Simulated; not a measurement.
Computed results, one entry a study.

A hypothetical structure for Sr2MgP2. The structure is trigonal, space group P-3m1 (No. 164). The conventional cell has a = 4.889 Å, b = 4.889 Å, c = 6.329 Å, α = 90.00°, β = 90.00°, γ = 120.00°. Nearest to Sr lie 5 P at 2.89 to 3.21 Å and 3 Mg at 3.38 Å. Nearest to P lie 5 Sr at 2.89 to 3.21 Å and 3 Mg at 3.09 Å. Nearest to Mg lie 6 P at 3.09 Å and 6 Sr at 3.38 Å. Farther neighbours are not listed. The calculation used DFT, PBEsol, plane-wave PAW, files of the set soft_1, scalar-relativistic, no spin, cell and ions relaxed at zero pressure; PAW set soft_1 (and 1 further level or step), with cutoff 420 eV, 6×6×4 k-mesh, Fermi-Dirac occupations, smearing width 0.05 eV, PAW set soft 1 in one of its runs. The space group, relaxed is P-3m1 and the conventional cell is a = 4.889, b = 4.889, c = 6.329 Å; α = 90.0°, β = 90.0°, γ = 120.0°. The volume per atom is 26.20 Å³ (guess 32.23). It took 2 runs, 16 s in all on 4 threads of AMD EPYC 7B13 (Zen 3), shared host (the runs of this entry). Sr2MgP2 relaxes to P-3m1 with a = 4.889, b = 4.889 and c = 6.329 Å. The guessed volume was 23 % too large.

[Hosts, paths, dates, database ids (printed as entryN), source tags and the programs' standing remarks are cut or masked in the printed files.]
